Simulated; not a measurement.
# Br on Ti(0001): change of the work function, part 2 of 5

Wanted: Δφ(θ) for Br/Ti(0001), starting from the top site.

Plane-wave DFT, PBE, built-in PAW (the session's first sound run).

So far, work function, upper face (eV): step 2 (the clean slab) 4.37.

**3. Adsorbate added, k-mesh 4×4×1, coverage 0.111 ML**

System of this step: Br/Ti(0001). The cell holds 37 atoms: 36 Ti and 1 Br. Its edges and angles: a = 8.850 Å, b = 8.850 Å, c = 27.861 Å, α = 90.0°, β = 90.0°, γ = 60.0°. Vacuum lies along c.

The clean slab as it ended is repeated in the plane and the adsorbate is set on one face; the cell's size fixes the coverage, and the k-mesh shrinks with it to keep the sampling density about even. Adsorbate and upper layers relax, since the dipole depends on the height.

Input file input.yaml:

```yaml
crystal:
  lattice:
    - [8.8500000001, 0.0, 0.0]
    - [4.425, 7.6643248235, 0.0]
    - [0.0, 0.0, 27.8612786787]
  atoms:
    - { symbol: Ti, position: [0.2222222222, 0.2222222222, 0.3230289645] }
    - { symbol: Ti, position: [0.0, 0.0, 0.407099047] }
    - { symbol: Ti, position: [0.2222222222, 0.2222222222, 0.4936099298] }
    - { symbol: Ti, position: [0.0, 0.0, 0.5714482405] }
    - { symbol: Ti, position: [0.2222222222, 0.5555555556, 0.3230289645] }
    - { symbol: Ti, position: [0.0, 0.3333333333, 0.407099047] }
    - { symbol: Ti, position: [0.2222222222, 0.5555555556, 0.4936099298] }
    - { symbol: Ti, position: [0.0, 0.3333333333, 0.5714482405] }
    - { symbol: Ti, position: [0.2222222222, 0.8888888889, 0.3230289645] }
    - { symbol: Ti, position: [0.0, 0.6666666667, 0.407099047] }
    - { symbol: Ti, position: [0.2222222222, 0.8888888889, 0.4936099298] }
    - { symbol: Ti, position: [0.0, 0.6666666667, 0.5714482405] }
    - { symbol: Ti, position: [0.5555555556, 0.2222222222, 0.3230289645] }
    - { symbol: Ti, position: [0.3333333333, 0.0, 0.407099047] }
    - { symbol: Ti, position: [0.5555555556, 0.2222222222, 0.4936099298] }
    - { symbol: Ti, position: [0.3333333333, 0.0, 0.5714482405] }
    - { symbol: Ti, position: [0.5555555556, 0.5555555556, 0.3230289645] }
    - { symbol: Ti, position: [0.3333333333, 0.3333333333, 0.407099047] }
    - { symbol: Ti, position: [0.5555555556, 0.5555555556, 0.4936099298] }
    - { symbol: Ti, position: [0.3333333333, 0.3333333333, 0.5714482405] }
    - { symbol: Ti, position: [0.5555555556, 0.8888888889, 0.3230289645] }
    - { symbol: Ti, position: [0.3333333333, 0.6666666667, 0.407099047] }
    - { symbol: Ti, position: [0.5555555556, 0.8888888889, 0.4936099298] }
    - { symbol: Ti, position: [0.3333333333, 0.6666666667, 0.5714482405] }
    - { symbol: Ti, position: [0.8888888889, 0.2222222222, 0.3230289645] }
    - { symbol: Ti, position: [0.6666666667, 0.0, 0.407099047] }
    - { symbol: Ti, position: [0.8888888889, 0.2222222222, 0.4936099298] }
    - { symbol: Ti, position: [0.6666666667, 0.0, 0.5714482405] }
    - { symbol: Ti, position: [0.8888888889, 0.5555555556, 0.3230289645] }
    - { symbol: Ti, position: [0.6666666667, 0.3333333333, 0.407099047] }
    - { symbol: Ti, position: [0.8888888889, 0.5555555556, 0.4936099298] }
    - { symbol: Ti, position: [0.6666666667, 0.3333333333, 0.5714482405] }
    - { symbol: Ti, position: [0.8888888889, 0.8888888889, 0.3230289645] }
    - { symbol: Ti, position: [0.6666666667, 0.6666666667, 0.407099047] }
    - { symbol: Ti, position: [0.8888888889, 0.8888888889, 0.4936099298] }
    - { symbol: Ti, position: [0.6666666667, 0.6666666667, 0.5714482405] }
    - { symbol: Br, position: [0.0, 0.0, 0.6769710355] }
kpoints:
  mp_grid: { grid: [4, 4, 1] }
hamiltonian:
  xc: pbe
scf:
  occupations: { method: fermi_dirac, width: 0.1 }
  convergence: { dr2_threshold: 1.0e-08 }
efield:
  axis: 3
  dipole_correction: true
  ramp_position: 0.97
  ramp_width: 0.06
relax:
  f_tol: 0.02
  max_steps: 60
  constraints:
    - { sites: [0, 1, 4, 5, 8, 9, 12, 13, 16, 17, 20, 21, 24, 25, 28, 29, 32, 33] }
output:
  bader: true
  write_potential: true
  write_density: true
  volumetric_format: npy
```

Run with:

```bash
dft run input.yaml --threads 4 --pin off --max-ram 12288MiB --backend cpu --events-out ev --progress --plain --runs-dir out
```

Numbers of over 12 decimals in the logs are rounded to 6 here.

What it wrote:

```text
[...]
Crystal: 37 atoms, lattice volume = 1889.810 Å³
Basis set: ecut = 420 eV, 36939 PW (Γ), exchange–correlation on 120×120×384 points (8 copies of the dense FFT grid, shifted against one another)
Bands: 264, of which v1, the nominal top of the filled ones, is band 220 counted from 1 (219 counted from 0)
Symmetry: 6 space group operations
[...]
k-points: 4 of 16 (time reversal used)
[...]
SCF iter   1: F=—  HF=-92756.786399 eV  |F-HF|=—  |Δ(HF+E_count)|=         —  Δρ=6.03e-3  dr2=5.02e0  ethr=1.77e-3  p=-0.273 e·Å  D=-2.62e-2 V/Å  ΔV_dip=0.73 eV  dr2_dipole=6.80e-1  V_vac-E_F(+/−)=4.79/4.06 eV  ⟨swp⟩=10.8  Hψ=5308  notcnv=0
[...]
SCF iter  11: F=-92756.694016 eV  HF=-92756.694016 eV  |F-HF|=5.53e-9  |Δ(HF+E_count)|=   3.04e-8  Δρ=2.05e-7  dr2=1.48e-9  ethr=2.28e-12  p=-0.247 e·Å  D=-2.36e-2 V/Å  ΔV_dip=0.66 eV  dr2_dipole=4.21e-12  V_vac-E_F(+/−)=5.07/4.42 eV  ⟨swp⟩=10.8  Hψ=6484  notcnv=0
SCF 1 converged in 11 iterations: F = -92756.694016 eV  dr2 = 1.48e-9
[...]
relax step   1: F+E_penalty+E_count = -92756.69401626 eV  Δ(F+E_penalty+E_count) = +0.000e0 eV  max|allowed force component| = 1.688e0 eV/Å  Δτ_max = 0.0000 Å  (11 SCF iters, accepted)
[...]
SCF iter  10: F=-92757.062675 eV  HF=-92757.062675 eV  |F-HF|=1.58e-8  |Δ(HF+E_count)|=   2.78e-7  Δρ=5.28e-7  dr2=9.69e-9  ethr=2.28e-12  p=-0.129 e·Å  D=-1.24e-2 V/Å  ΔV_dip=0.34 eV  dr2_dipole=1.54e-9  V_vac-E_F(+/−)=4.76/4.42 eV  ⟨swp⟩=25.5  Hψ=13581  notcnv=0
SCF 2 converged in 10 iterations: F = -92757.062675 eV  dr2 = 9.69e-9
relax step   2: F+E_penalty+E_count = -92757.06267540 eV  Δ(F+E_penalty+E_count) = -3.687e-1 eV  max|allowed force component| = 1.399e0 eV/Å  Δτ_max = 0.1938 Å  (10 SCF iters, accepted)
[...]
SCF iter   1: F=—  HF=-92757.457129 eV  |F-HF|=—  |Δ(HF+E_count)|=         —  Δρ=4.03e-3  dr2=9.63e-1  ethr=1.92e-4  p=-0.129 e·Å  D=-1.24e-2 V/Å  ΔV_dip=0.34 eV  dr2_dipole=5.66e-4  V_vac-E_F(+/−)=4.76/4.42 eV  ⟨swp⟩=2.0  Hψ=4258  notcnv=0
[...]
eigensolver tolerance schedule calibrated: the retry pair's looser diagonalisation under-reported the residual by θ = 0.12 (0.10/decade); ethr = c·dr2/N_el runs at the constant in force after the calibration composes with the one it found (an armed cap, an earlier calibration), c = 9.6e-2
[...]
SCF iter   2: F=—  HF=-92757.374806 eV  |F-HF|=—  |Δ(HF+E_count)|=   8.23e-2  Δρ=2.16e-3  dr2=1.88e-1  ethr=1.92e-4  p=0.031 e·Å  D=2.95e-3 V/Å  ΔV_dip=-0.08 eV  dr2_dipole=1.13e-2  V_vac-E_F(+/−)=4.34/4.42 eV  ⟨swp⟩=3.0  Hψ=2120  notcnv=0
[...]
SCF iter  10: F=-92757.328165 eV  HF=-92757.328165 eV  |F-HF|=1.58e-8  |Δ(HF+E_count)|=   5.58e-8  Δρ=4.24e-7  dr2=6.08e-9  ethr=2.18e-12  p=0.011 e·Å  D=1.01e-3 V/Å  ΔV_dip=-0.03 eV  dr2_dipole=1.94e-11  V_vac-E_F(+/−)=4.39/4.42 eV  ⟨swp⟩=20.8  Hψ=11186  notcnv=0
SCF 3 converged in 10 iterations: F = -92757.328165 eV  dr2 = 6.08e-9
[...]
relax step   3: F+E_penalty+E_count = -92757.32816473 eV  Δ(F+E_penalty+E_count) = -2.655e-1 eV  max|allowed force component| = 3.367e-1 eV/Å  Δτ_max = 0.1949 Å  (10 SCF iters, accepted)
[...]
relax step   4: F+E_penalty+E_count = -92757.35162847 eV  Δ(F+E_penalty+E_count) = -2.346e-2 eV  max|allowed force component| = 7.487e-2 eV/Å  Δτ_max = 0.0982 Å  (10 SCF iters, accepted)
[...]
relax step   5: F+E_penalty+E_count = -92757.36787573 eV  Δ(F+E_penalty+E_count) = -1.625e-2 eV  max|allowed force component| = 6.688e-2 eV/Å  Δτ_max = 0.0598 Å  (10 SCF iters, accepted)
[...]
relax step   6: F+E_penalty+E_count = -92757.37292680 eV  Δ(F+E_penalty+E_count) = -5.051e-3 eV  max|allowed force component| = 4.022e-2 eV/Å  Δτ_max = 0.0686 Å  (10 SCF iters, accepted)
SCF iter   1: F=—  HF=-92757.373839 eV  |F-HF|=—  |Δ(HF+E_count)|=         —  Δρ=5.11e-4  dr2=4.05e-2  ethr=3.21e-5  p=-0.044 e·Å  D=-4.21e-3 V/Å  ΔV_dip=0.12 eV  dr2_dipole=7.79e-3  V_vac-E_F(+/−)=4.54/4.42 eV  ⟨swp⟩=2.0  Hψ=1558  notcnv=0
[...]
SCF iter   9: F=-92757.373726 eV  HF=-92757.373726 eV  |F-HF|=2.75e-9  |Δ(HF+E_count)|=   1.41e-8  Δρ=1.86e-7  dr2=1.43e-9  ethr=2.28e-12  p=-0.045 e·Å  D=-4.28e-3 V/Å  ΔV_dip=0.12 eV  dr2_dipole=5.96e-13  V_vac-E_F(+/−)=4.54/4.42 eV  ⟨swp⟩=11.2  Hψ=6358  notcnv=0
SCF 7 converged in 9 iterations: F = -92757.373726 eV  dr2 = 1.43e-9
relax step   7: F+E_penalty+E_count = -92757.37372621 eV  Δ(F+E_penalty+E_count) = -7.994e-4 eV  max|allowed force component| = 1.752e-2 eV/Å  Δτ_max = 0.0120 Å  (9 SCF iters, accepted)
NSCF: frozen V_eff on 4 k-points
[...]
SCF converged after 9 iterations
Free energy (F): -92757.373726 eV
[...]
Internal energy: -92755.119484 eV  (E = F + TS)
E sigma→0 (E₀):  -92756.246605 eV
Entropy (-TS):   -2.254242 eV (-60.925 meV/atom)
Fermi energy:    1.696494 eV
Dipole field:    D = -0.004283 V/Å  (p = -0.044734 e·Å, saw-weighted, corrected)
Work function:   Φ+ = 4.5393 eV   Φ− = 4.4199 eV
[...]
--- Forces (eV/Å), atoms counted from 1 ---
  atom   1  Ti    -0.00621334    -0.00358727     0.61261077
  atom   2  Ti    -0.00000000     0.00000000    -0.38137670
  atom   3  Ti     0.00456911     0.00263798     0.01094997
  atom   4  Ti    -0.00000000     0.00000000     0.00308071
  atom   5  Ti    -0.00000000     0.00717455     0.61261077
  atom   6  Ti    -0.02332245    -0.00817386    -0.60429505
  atom   7  Ti     0.00000000    -0.00527596     0.01094997
  atom   8  Ti    -0.00057546    -0.00308668    -0.00055765
  atom   9  Ti     0.01381471    -0.00797592     0.59392813
  atom  10  Ti    -0.00458245     0.02428476    -0.60429505
  atom  11  Ti     0.00010934    -0.00006313     0.00790783
  atom  12  Ti     0.00238542     0.00204170    -0.00055765
  atom  13  Ti     0.00621334    -0.00358727     0.61261077
  atom  14  Ti    -0.01873999    -0.01611090    -0.60429505
  atom  15  Ti    -0.00456911     0.00263798     0.01094997
  atom  16  Ti    -0.00296087     0.00104498    -0.00055765
  atom  17  Ti    -0.00581067    -0.00335479     0.59401429
  atom  18  Ti    -0.00000000     0.00000000    -0.66910580
  atom  19  Ti     0.00408623     0.00235919    -0.00888550
  atom  20  Ti    -0.00000000     0.00000000    -0.01751660
  atom  21  Ti    -0.00000000     0.00670958     0.59401429
  atom  22  Ti     0.00458245     0.02428476    -0.60429505
  atom  23  Ti     0.00000000    -0.00471837    -0.00888550
  atom  24  Ti    -0.00238542     0.00204170    -0.00055765
  atom  25  Ti    -0.00000000     0.01595185     0.59392813
  atom  26  Ti     0.01873999    -0.01611090    -0.60429505
  atom  27  Ti    -0.00000000     0.00012626     0.00790783
  atom  28  Ti     0.00296087     0.00104498    -0.00055765
  atom  29  Ti     0.00581067    -0.00335479     0.59401429
  atom  30  Ti     0.02332245    -0.00817386    -0.60429505
  atom  31  Ti    -0.00408623     0.00235919    -0.00888550
  atom  32  Ti     0.00057546    -0.00308668    -0.00055765
  atom  33  Ti    -0.01381471    -0.00797592     0.59392813
  atom  34  Ti     0.00000000     0.00000000    -0.73403578
  atom  35  Ti    -0.00010934    -0.00006313     0.00790783
  atom  36  Ti    -0.00000000     0.00000000    -0.00102697
  atom  37  Br     0.00000000    -0.00000000    -0.00249628
  max |Σ_I F_I| component: 1.71e-5 eV/Å
--- Band table (eV) ---
  k-point 0: bands = [... 216 lower, 1.7111, 1.7294, 1.7294, 1.7347, 1.7347, 1.7506, 1.7558, 1.8008, ... 40 higher]
  k-point 1: bands = [... 216 lower, 1.6365, 1.6768, 1.6913, 1.6985, 1.7339, 1.7349, 1.7916, 1.8073, ... 40 higher]
  k-point 2: bands = [... 216 lower, 1.6021, 1.6584, 1.6609, 1.7144, 1.7329, 1.7601, 1.7896, 1.8186, ... 40 higher]
  k-point 3: bands = [... 216 lower, 1.6146, 1.6414, 1.6667, 1.7030, 1.7276, 1.7489, 1.7852, 1.7988, ... 40 higher]
--- Relaxed structure (7 steps of the walk, 7 accepted, 0 SCFs on fresh bases) ---
  F+E_penalty+E_count = -92757.37372621 eV   max|allowed force component| = 1.752e-2 eV/Å
  atoms:
    - { symbol: Ti, position: [0.222222, 0.222222, 0.3230289645] }
    - { symbol: Ti, position: [0, 0, 0.407099047] }
    - { symbol: Ti, position: [0.224483, 0.224483, 0.492688] }
    - { symbol: Ti, position: [2.088850145882368e-19, -7.795694912296559e-19, 0.583038] }
    - { symbol: Ti, position: [0.222222, 0.555556, 0.3230289645] }
    - { symbol: Ti, position: [0.0, 0.3333333333, 0.407099047] }
    - { symbol: Ti, position: [0.224483, 0.551035, 0.492688] }
    - { symbol: Ti, position: [0.00180572, 0.331599, 0.569740] }
    - { symbol: Ti, position: [0.222222, 0.888889, 0.3230289645] }
    - { symbol: Ti, position: [0.0, 0.6666666667, 0.407099047] }
    - { symbol: Ti, position: [0.214679, 0.892661, 0.493786] }
    - { symbol: Ti, position: [0.00180572, 0.666596, 0.569740] }
    - { symbol: Ti, position: [0.555556, 0.2222222222, 0.3230289645] }
    - { symbol: Ti, position: [0.333333, -1.6503315231684076e-17, 0.407099047] }
    - { symbol: Ti, position: [0.551035, 0.224483, 0.492688] }
    - { symbol: Ti, position: [0.331599, 0.00180572, 0.569740] }
    - { symbol: Ti, position: [0.555556, 0.555556, 0.3230289645] }
    - { symbol: Ti, position: [0.333333, 0.333333, 0.407099047] }
    - { symbol: Ti, position: [0.558208, 0.558208, 0.492881] }
    - { symbol: Ti, position: [0.333333, 0.333333, 0.572597] }
    - { symbol: Ti, position: [0.555556, 0.888889, 0.3230289645] }
    - { symbol: Ti, position: [0.333333, 0.6666666667, 0.407099047] }
    - { symbol: Ti, position: [0.558208, 0.883583, 0.492881] }
    - { symbol: Ti, position: [0.331599, 0.666596, 0.569740] }
    - { symbol: Ti, position: [0.8888888889, 0.222222, 0.3230289645] }
    - { symbol: Ti, position: [0.666667, -1.6503315231482128e-17, 0.407099047] }
    - { symbol: Ti, position: [0.892661, 0.214679, 0.493786] }
    - { symbol: Ti, position: [0.666596, 0.00180572, 0.569740] }
    - { symbol: Ti, position: [0.888889, 0.555556, 0.3230289645] }
    - { symbol: Ti, position: [0.6666666667, 0.3333333333, 0.407099047] }
    - { symbol: Ti, position: [0.883583, 0.558208, 0.492881] }
    - { symbol: Ti, position: [0.666596, 0.331599, 0.569740] }
    - { symbol: Ti, position: [0.888889, 0.888889, 0.3230289645] }
    - { symbol: Ti, position: [0.666667, 0.666667, 0.407099047] }
    - { symbol: Ti, position: [0.892661, 0.892661, 0.493786] }
    - { symbol: Ti, position: [0.666667, 0.666667, 0.572083] }
    - { symbol: Br, position: [-1.4694270454594167e-19, 5.483976353614435e-19, 0.668818] }
--- Bader charges: 37 sites ---
  site symbol  charge [e]  shift [e]
     0     Ti     -0.0564     0.0000
     1     Ti      0.0307     0.0000
     2     Ti      0.1323     0.0000
     3     Ti      0.4213     0.0002
     4     Ti     -0.0564     0.0000
     5     Ti      0.0686     0.0000
     6     Ti      0.1323     0.0000
     7     Ti     -0.1395     0.0000
     8     Ti     -0.0563     0.0000
     9     Ti      0.0685     0.0000
    10     Ti      0.1394     0.0000
    11     Ti     -0.1395     0.0000
    12     Ti     -0.0564     0.0000
    13     Ti      0.0686     0.0000
    14     Ti      0.1322     0.0000
    15     Ti     -0.1395     0.0000
    16     Ti     -0.0558     0.0000
    17     Ti      0.0081     0.0000
    18     Ti      0.1505     0.0000
    19     Ti     -0.0765     0.0000
    20     Ti     -0.0558     0.0000
    21     Ti      0.0686     0.0000
    22     Ti      0.1506     0.0000
    23     Ti     -0.1394     0.0000
    24     Ti     -0.0563     0.0000
    25     Ti      0.0685     0.0000
    26     Ti      0.1394     0.0000
    27     Ti     -0.1394     0.0000
    28     Ti     -0.0558     0.0000
    29     Ti      0.0686     0.0000
    30     Ti      0.1505     0.0000
    31     Ti     -0.1394     0.0000
    32     Ti     -0.0563     0.0000
    33     Ti      0.0103     0.0000
    34     Ti      0.1395     0.0000
    35     Ti     -0.1258     0.0000
    36     Br     -0.6045     0.0002
  estimated error of the sums over rays = 6.9e-4 e
```

The job ended after 19 min (4 threads of Arm Neoverse V1, shared host; peak memory 8.1 GiB).

This run has no spin polarisation although its electron count is odd.

Step by step:

```
step  energy less that of the first step (eV)  largest force component (eV/Å)
   1                                   0.0000                          1.6879
   2                                  -0.3687                          1.3994
   3                                  -0.6341                          0.3367
   4                                  -0.6576                          0.0749
   5                                  -0.6739                          0.0669
   6                                  -0.6789                          0.0402
   7                                  -0.6797                          0.0175
```

The run keeps the 6 symmetry operations that it works with, so distortions that break them were not tested.

The atoms that moved most (Å):

```
atom      dx      dy      dz  length
 Ti4   0.000   0.000   0.323   0.323
Br37   0.000   0.000  -0.227   0.227
Ti27   0.000  -0.058   0.005   0.058
Ti11  -0.050   0.029   0.005   0.058
Ti35   0.050   0.029   0.005   0.058
 Ti8   0.008  -0.013  -0.048   0.050
Ti28   0.007   0.014  -0.048   0.050
Ti32  -0.008  -0.013  -0.048   0.050
```

The relaxed structure:

```xyz
37
Lattice="8.8500 0.0000 0.0000 4.4250 7.6643 0.0000 0.0000 0.0000 27.8613" Properties=species:S:1:pos:R:3
Ti    2.9500    1.7032    9.0000
Ti    0.0000    0.0000   11.3423
Ti    2.9800    1.7205   13.7269
Ti    0.0000    0.0000   16.2442
Ti    4.4250    4.2580    9.0000
Ti    1.4750    2.5548   11.3423
Ti    4.4250    4.2233   13.7269
Ti    1.4833    2.5415   15.8737
Ti    5.9000    6.8127    9.0000
Ti    2.9500    5.1095   11.3423
Ti    5.8499    6.8416   13.7575
Ti    2.9657    5.1090   15.8737
Ti    5.9000    1.7032    9.0000
Ti    2.9500    0.0000   11.3423
Ti    5.8700    1.7205   13.7269
Ti    2.9426    0.0138   15.8737
Ti    7.3750    4.2580    9.0000
Ti    4.4250    2.5548   11.3423
Ti    7.4102    4.2783   13.7323
Ti    4.4250    2.5548   15.9533
Ti    8.8500    6.8127    9.0000
Ti    5.9000    5.1095   11.3423
Ti    8.8500    6.7721   13.7323
Ti    5.8843    5.1090   15.8737
Ti    8.8500    1.7032    9.0000
Ti    5.9000    0.0000   11.3423
Ti    8.8500    1.6454   13.7575
Ti    5.9074    0.0138   15.8737
Ti   10.3250    4.2580    9.0000
Ti    7.3750    2.5548   11.3423
Ti   10.2898    4.2783   13.7323
Ti    7.3667    2.5415   15.8737
Ti   11.8000    6.8127    9.0000
Ti    8.8500    5.1095   11.3423
Ti   11.8501    6.8416   13.7575
Ti    8.8500    5.1095   15.9390
Br    0.0000    0.0000   18.6341
```

This step gave:

```yaml
energy_at_zero_smearing: -92756.2466 eV
work_function_upper_face: 4.539 eV
work_function_lower_face: 4.420 eV
dipole_along_the_normal: -0.04473 e·Å
step_between_the_vacuum_levels: 0.1194 eV
```

Running mean over 2.342 Å of the planar mean; the ramp of the sawtooth is left out. Table of electron's electrostatic potential energy less the Fermi level by z:

```
z (Å)  electron's electrostatic potential energy less the Fermi level (eV)
  3.5                                                                 4.42
  4.0                                                                 4.42
  4.5                                                                 4.41
  5.0                                                                 4.40
  5.5                                                                 4.36
  6.0                                                                 4.24
  6.5                                                                 3.88
  7.0                                                                 2.89
  7.5                                                                0.382
  8.0                                                                -3.13
  8.5                                                                -5.86
  9.0                                                                -6.74
  9.5                                                                -6.71
 10.0                                                                -6.59
 10.5                                                                -6.56
 11.0                                                                -6.58
 11.5                                                                -6.57
 12.0                                                                -6.43
 12.5                                                                -6.32
 13.0                                                                -6.38
 13.5                                                                -6.59
 14.0                                                                -6.93
 14.5                                                                -7.42
 15.0                                                                -7.50
 15.5                                                                -7.18
 16.0                                                                -6.77
 16.5                                                                -5.60
 17.0                                                                -2.88
 17.5                                                               0.0650
 18.0                                                                 1.91
 18.5                                                                 2.68
 19.0                                                                 3.05
 19.5                                                                 3.47
 20.0                                                                 4.03
 20.5                                                                 4.41
 21.0                                                                 4.51
 21.5                                                                 4.53
 22.0                                                                 4.54
 22.5                                                                 4.54
 23.0                                                                 4.54
 23.5                                                                 4.54
 24.0                                                                 4.54
 24.5                                                                 4.54
```

The relaxation took 7 steps and lowered the energy by 0.68 eV; the largest force on the free atoms ends at 0.018 eV/Å.

The covered face has 4.54 eV, +0.17 eV against the clean one; the bare back face has moved by -0.00 eV, a measure of how thin the slab is.

(Continued in part 3 of 5.)

[Logs are printed without paths, hosts, clocks, repeated set-up lines and the standing remarks that a program may print on its own settings, such as how far it seeks lower states.]

[Hosts, paths, dates, database ids (printed as entryN), source tags and the programs' standing remarks are cut or masked in the printed files.]

[Maps of the electrostatic potential energy from the program leave out the sawtooth potential of an applied field or a dipole correction, so their vacuum need not be flat; planar profiles and work functions include it.]
